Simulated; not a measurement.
# Simulated STM of Ag(100)-(2x1)-Sn, bridge site, part 2 of 2

Aim: Tersoff-Hamann images and vacuum spectra of Ag(100)-(2x1)-Sn, bridge site.

Plane-wave DFT, PBE-D3(BJ), built-in PAW (the session's first sound run).

So far, work function, upper face (eV): step 2 (relaxing the slab) 4.16; step 3 (images and spectra) 4.13.

### Step 4. Another functional: hamiltonian.xc = "r2scan"

This step: plane-wave DFT, r2SCAN, built-in PAW; Tersoff-Hamann images, but for the change named below.

The geometry is kept and the functional is r2SCAN; other changes against the main runs: but for the change named below files, cutoff 420 → 500 and no dispersion term, which doesn't act on the electrons.

Input file input.yaml:

```yaml
crystal:
  lattice:
    - [5.7841334701, 0.0, 0.0]
    - [0.0, 2.8920667351, 0.0]
    - [0.0, 0.0, 25.6444245356]
  atoms:
    - { symbol: Ag, position: [0.25, 0.5, 0.3314560632] }
    - { symbol: Ag, position: [0.75, 0.5, 0.3314560632] }
    - { symbol: Ag, position: [0.0, 0.0, 0.4112004925] }
    - { symbol: Ag, position: [0.5, 0.0, 0.4112004925] }
    - { symbol: Ag, position: [0.25, 0.5, 0.4911243162] }
    - { symbol: Ag, position: [0.75, 0.5, 0.4906976524] }
    - { symbol: Ag, position: [-0.0067213595, 0.0, 0.571370662] }
    - { symbol: Ag, position: [0.5067213595, 0.0, 0.571370662] }
    - { symbol: Sn, position: [0.25, 0.0, 0.6632856822] }
kpoints:
  mp_grid: { grid: [10, 20, 1] }
hamiltonian:
  xc: r2scan
scf:
  occupations: { method: fermi_dirac, width: 0.05 }
  convergence: { dr2_threshold: 1.0e-09 }
  n_extra_bands: 20
efield:
  axis: 3
  dipole_correction: true
  ramp_position: 0.97
  ramp_width: 0.06
output:
  band_densities: [{ e_range: [-0.7, 0] }, { e_range: [0, 0.7] }]
  write_potential: true
  write_density: true
  volumetric_format: npy
```

The run is started by

```console
$ dft run input.yaml --threads 4 --pin off --max-ram 6144MiB --backend cpu --events-out ev --progress --plain --runs-dir out
```

It took 10 min on 4 threads of Arm Neoverse N1, shared host; peak memory 4.6 GiB.

Numbers from this step:

```yaml
energy_at_zero_smearing: -66867.9902 eV
work_function_upper_face: 4.284 eV
work_function_lower_face: 4.241 eV
dipole_along_the_normal: -0.003986 e·Å
decay_constant_at_minus_0p7_v: 1.190 Å⁻¹
decay_constant_at_plus_0p7_v: 1.139 Å⁻¹
step_between_the_vacuum_levels: 0.04312 eV
```

Tip height over the top atom over a1 and a2. Constant current at the density 1.735e-04 e/Å^3, sample bias -0.7 V.

Values in Å, 12 rows by 16 columns, each cell a mean:
```
3.01 3.13 3.23 3.28 3.29 3.26 3.20 3.07 2.92 2.68 2.44 2.22 2.20 2.39 2.66 2.86
3.00 3.13 3.23 3.28 3.29 3.26 3.19 3.06 2.91 2.67 2.43 2.21 2.19 2.38 2.65 2.86
2.98 3.11 3.21 3.27 3.28 3.25 3.18 3.05 2.90 2.66 2.42 2.20 2.17 2.36 2.64 2.84
2.97 3.10 3.20 3.25 3.26 3.23 3.16 3.04 2.88 2.65 2.40 2.18 2.16 2.35 2.62 2.83
2.96 3.09 3.19 3.24 3.25 3.22 3.15 3.02 2.87 2.63 2.39 2.16 2.14 2.33 2.61 2.82
2.95 3.08 3.19 3.24 3.25 3.22 3.15 3.02 2.87 2.63 2.38 2.16 2.13 2.33 2.60 2.81
2.96 3.09 3.19 3.24 3.25 3.22 3.15 3.02 2.87 2.63 2.38 2.16 2.14 2.33 2.60 2.81
2.96 3.09 3.20 3.25 3.26 3.23 3.16 3.03 2.88 2.64 2.40 2.17 2.15 2.34 2.61 2.82
2.98 3.11 3.21 3.26 3.27 3.24 3.17 3.04 2.89 2.65 2.41 2.19 2.16 2.36 2.63 2.84
2.99 3.12 3.22 3.27 3.28 3.25 3.18 3.06 2.90 2.67 2.43 2.20 2.18 2.37 2.64 2.85
3.00 3.13 3.23 3.28 3.29 3.26 3.19 3.07 2.92 2.68 2.44 2.22 2.19 2.39 2.66 2.86
3.01 3.13 3.24 3.29 3.30 3.27 3.20 3.07 2.92 2.69 2.45 2.22 2.20 2.39 2.66 2.87
```
Columns: a1 from 0 to 0.978; rows upwards: a2 from 0 to 0.958.

Tip height over the top atom over a1 and a2. Constant current at the density 1.901e-04 e/Å^3, sample bias +0.7 V.

Ten even steps from '_' (2.15 Å) to '@' (3.32 Å):
```
##%%%%@@@@@@@@@@@@@@%%##**++--::......::==++**
##%%%%@@@@@@@@@@@@@@%%##**++--::..__..::==++**
##%%%%@@@@@@@@@@@@%%%%##**++--::..__..::==++**
##%%%%@@@@@@@@@@@@%%%%##**++--::..__..::==++**
####%%@@@@@@@@@@@@%%%%##**==--::..__..::--++**
**##%%@@@@@@@@@@@@%%####**==--::____..::--++**
**##%%%%@@@@@@@@@@%%##**++==--..____..::--++**
**##%%%%@@@@@@@@%%%%##**++==--..______::--==**
**##%%%%@@@@@@@@%%%%##**++==--..______..--==++
**##%%%%%%@@@@@@%%%%##**++==::..______..--==++
**##%%%%%%@@@@%%%%%%##**++==::..______..--==++
**####%%%%@@@@%%%%%%##**++==::..______..--==++
**##%%%%%%@@@@%%%%%%##**++==::..______..--==++
**##%%%%%%@@@@@@%%%%##**++==::..______..--==++
**##%%%%@@@@@@@@%%%%##**++==--..______..--==++
**##%%%%@@@@@@@@%%%%##**++==--..______::--==**
**##%%%%@@@@@@@@@@%%##**++==--..____..::--++**
**##%%@@@@@@@@@@@@%%####**==--::____..::--++**
####%%@@@@@@@@@@@@%%%%##**==--::..__..::--++**
##%%%%@@@@@@@@@@@@%%%%##**++--::..__..::==++**
##%%%%@@@@@@@@@@@@%%%%##**++--::..__..::==++**
##%%%%@@@@@@@@@@@@@@%%##**++--::..__..::==++**
##%%%%@@@@@@@@@@@@@@%%##**++--::......::==++**
##%%%%@@@@@@@@@@@@@@%%##**++--::......::==++**
```
Columns: a1 from 0 to 0.978; rows upwards: a2 from 0 to 0.958.

The work function comes to 4.28 eV, +0.15 eV from the first level.

### Step 5. Another functional: hamiltonian.xc = "rpbe"

This step: plane-wave DFT, RPBE, built-in PAW; Tersoff-Hamann images, but for the change named below.

The geometry is kept and the functional is RPBE; other changes against the main runs: but for the change named below files and no dispersion term, which doesn't act on the electrons.

Changes to input.yaml since step 4:

```diff
@@ -18,3 +18,3 @@
 hamiltonian:
-  xc: r2scan
+  xc: rpbe
 scf:
```

Wall time 3.2 min (4 threads); peak memory 3.2 GiB; 13 min of CPU time.

Numbers from this step:

```yaml
energy_at_zero_smearing: -66819.4843 eV
work_function_upper_face: 4.031 eV
work_function_lower_face: 4.089 eV
dipole_along_the_normal: 0.005431 e·Å
decay_constant_at_minus_0p7_v: 1.112 Å⁻¹
decay_constant_at_plus_0p7_v: 1.060 Å⁻¹
step_between_the_vacuum_levels: -0.05875 eV
```

Tip height over the top atom over a1 and a2. Constant current at the density 2.243e-04 e/Å^3, sample bias -0.7 V.

Ten even steps from '_' (2.07 Å) to '@' (3.31 Å):
```
##%%@@@@@@@@@@@@@@%%##**==--..__..--==**
##%%@@@@@@@@@@@@@@%%##**==--..__..--==**
##%%@@@@@@@@@@@@@@%%##**==--..__..--==**
##%%%%@@@@@@@@@@%%%%##**==::..__..::==**
##%%%%@@@@@@@@@@%%%%##++==::..__..::==++
##%%%%@@@@@@@@@@%%%%##++==::..__..::==++
##%%%%@@@@@@@@@@%%%%##++==::______::==++
**##%%@@@@@@@@@@%%##**++==::______::==++
**##%%@@@@@@@@@@%%##**++==::______::==++
**##%%@@@@@@@@@@%%##**++==::______::==++
**##%%@@@@@@@@@@%%##**++==::______::==++
**##%%@@@@@@@@@@%%##**++==::______::==++
##%%%%@@@@@@@@@@%%%%##++==::______::==++
##%%%%@@@@@@@@@@%%%%##++==::..__..::==++
##%%%%@@@@@@@@@@%%%%##++==::..__..::==++
##%%%%@@@@@@@@@@%%%%##**==::..__..::==**
##%%@@@@@@@@@@@@@@%%##**==--..__..--==**
##%%@@@@@@@@@@@@@@%%##**==--..__..--==**
##%%@@@@@@@@@@@@@@%%##**==--..__..--==**
##%%@@@@@@@@@@@@@@%%##**==--..__..--==**
```
Columns: a1 from 0 to 0.95; rows upwards: a2 from 0 to 0.95.

Tip height over the top atom over a1 and a2. Constant current at the density 2.504e-04 e/Å^3, sample bias +0.7 V.

Values in Å, 12 rows by 16 columns, each cell a mean:
```
3.03 3.16 3.25 3.31 3.33 3.30 3.24 3.14 2.98 2.79 2.56 2.33 2.22 2.37 2.60 2.83
3.02 3.15 3.24 3.29 3.31 3.29 3.23 3.13 2.96 2.77 2.55 2.31 2.20 2.35 2.59 2.81
2.99 3.12 3.22 3.27 3.29 3.26 3.20 3.11 2.94 2.75 2.52 2.28 2.16 2.32 2.56 2.78
2.96 3.10 3.19 3.24 3.26 3.24 3.18 3.08 2.91 2.71 2.48 2.24 2.12 2.28 2.52 2.75
2.94 3.07 3.17 3.22 3.24 3.22 3.15 3.06 2.89 2.69 2.45 2.21 2.09 2.25 2.50 2.73
2.93 3.06 3.16 3.21 3.23 3.20 3.14 3.04 2.87 2.68 2.44 2.19 2.07 2.23 2.48 2.71
2.93 3.07 3.16 3.22 3.23 3.21 3.15 3.05 2.88 2.68 2.45 2.20 2.08 2.24 2.49 2.72
2.95 3.09 3.18 3.24 3.25 3.23 3.17 3.07 2.90 2.70 2.47 2.23 2.11 2.27 2.51 2.74
2.98 3.11 3.20 3.26 3.28 3.25 3.19 3.09 2.93 2.73 2.50 2.26 2.14 2.30 2.54 2.77
3.01 3.14 3.23 3.29 3.30 3.28 3.22 3.12 2.96 2.76 2.54 2.30 2.18 2.34 2.58 2.80
3.03 3.16 3.25 3.30 3.32 3.30 3.24 3.14 2.97 2.78 2.56 2.32 2.21 2.36 2.60 2.82
3.04 3.17 3.26 3.31 3.33 3.30 3.24 3.15 2.98 2.79 2.57 2.33 2.22 2.37 2.61 2.83
```
Columns: a1 from 0 to 0.95; rows upwards: a2 from 0 to 0.95.

The work function comes to 4.03 eV, -0.10 eV from the first level.

### Step 6. Varying the input

This step: plane-wave DFT, PBE-D3(BJ), built-in PAW; Tersoff-Hamann images.

A run with a changed input: it repeats the earlier run that gave the images with kpoints.mp_grid.grid from [10, 20, 1] to [3, 5, 1]; its output block differs too.

Changes to input.yaml since step 5:

```diff
@@ -16,5 +16,6 @@
 kpoints:
-  mp_grid: { grid: [10, 20, 1] }
+  mp_grid: { grid: [3, 5, 1] }
 hamiltonian:
-  xc: rpbe
+  xc: pbe
+  dispersion: d3bj
 scf:
```

The job ended after 19 s (4 threads; peak memory 1.2 GiB; 73 s of CPU time).

```tsv
quantity	this run	earlier run	difference
work function, upper face (eV)	4.286	4.133	0.15
work function, lower face (eV)	4.315	4.292	0.024
dipole along the normal (e·Å)	0.002719	0.01466	-0.012
decay constant at -0.7 V (Å⁻¹)	1.159	1.136	0.023
corrugation at -0.7 V, setpoint from 3 Å (Å)	1.051	1.208	-0.16
decay constant at +0.7 V (Å⁻¹)	1.068	1.084	-0.017
corrugation at +0.7 V, setpoint from 3 Å (Å)	1.522	1.243	0.28
```

What moves beyond 0.01 in its unit (for the dipole 0.5 % and 5e-5 e·Å, for corrugations under 0.1 Å a tenth of their size): dipole along the normal (-0.0119 e·Å), corrugation at +0.7 V, setpoint from 3 Å (+0.278 Å), corrugation at -0.7 V, setpoint from 3 Å (-0.157 Å), work function, upper face (+0.153 eV) and work function, lower face (+0.0235 eV), among others.

The change shows in the results, which are not taken further.

### Step 7. What came out

```yaml
work_function: 4.13 eV
filled_states_sample_bias_minus_0p2_v_setpoint_the_mean_density_at_3_a: corrugation 1.1 Å, highest over Sn
filled_states_sample_bias_minus_0p2_v_setpoint_the_mean_density_at_5_a: corrugation 0.46 Å, highest over Sn
filled_states_sample_bias_minus_0p7_v_setpoint_the_mean_density_at_3_a: corrugation 1.2 Å, highest over Sn
filled_states_sample_bias_minus_0p7_v_setpoint_the_mean_density_at_5_a: corrugation 0.50 Å, highest over Sn
filled_states_sample_bias_minus_1p5_v_setpoint_the_mean_density_at_3_a: corrugation 1.2 Å, highest over Sn
filled_states_sample_bias_minus_1p5_v_setpoint_the_mean_density_at_5_a: corrugation 0.49 Å, highest over Sn
empty_states_sample_bias_plus_0p2_v_setpoint_the_mean_density_at_3_a: corrugation 0.97 Å, highest over Sn
empty_states_sample_bias_plus_0p2_v_setpoint_the_mean_density_at_5_a: corrugation 0.47 Å, highest over Sn
empty_states_sample_bias_plus_0p7_v_setpoint_the_mean_density_at_3_a: corrugation 1.2 Å, highest over Sn
empty_states_sample_bias_plus_0p7_v_setpoint_the_mean_density_at_5_a: corrugation 0.56 Å, highest over Sn
empty_states_sample_bias_plus_1p5_v_setpoint_the_mean_density_at_3_a: corrugation 1.4 Å, highest over Sn
empty_states_sample_bias_plus_1p5_v_setpoint_the_mean_density_at_5_a: corrugation 0.51 Å, highest over Sn
```

In words: The bright spots lie over Sn in the filled states and over Sn in the empty states, with corrugations from 0.46 to 1.4 Å. Between 3 and 5 Å the density falls as exp(−2κz) with κ from 1.02 to 1.17 Å⁻¹, so the current drops by a factor of 7.7 to 10 per ångström. The Tersoff-Hamann model takes an s-wave tip and leaves out forces between tip and sample. The in-plane cell was held at the value typed in, not relaxed. Spin-orbit coupling is left out, which matters for the bands of elements this heavy.

[Logs are printed without paths, hosts, clocks, repeated set-up lines and the standing remarks that a program may print on its own settings, such as how far it seeks lower states.]

[Hosts, paths, dates, database ids (printed as entryN), source tags and the programs' standing remarks are cut or masked in the printed files.]
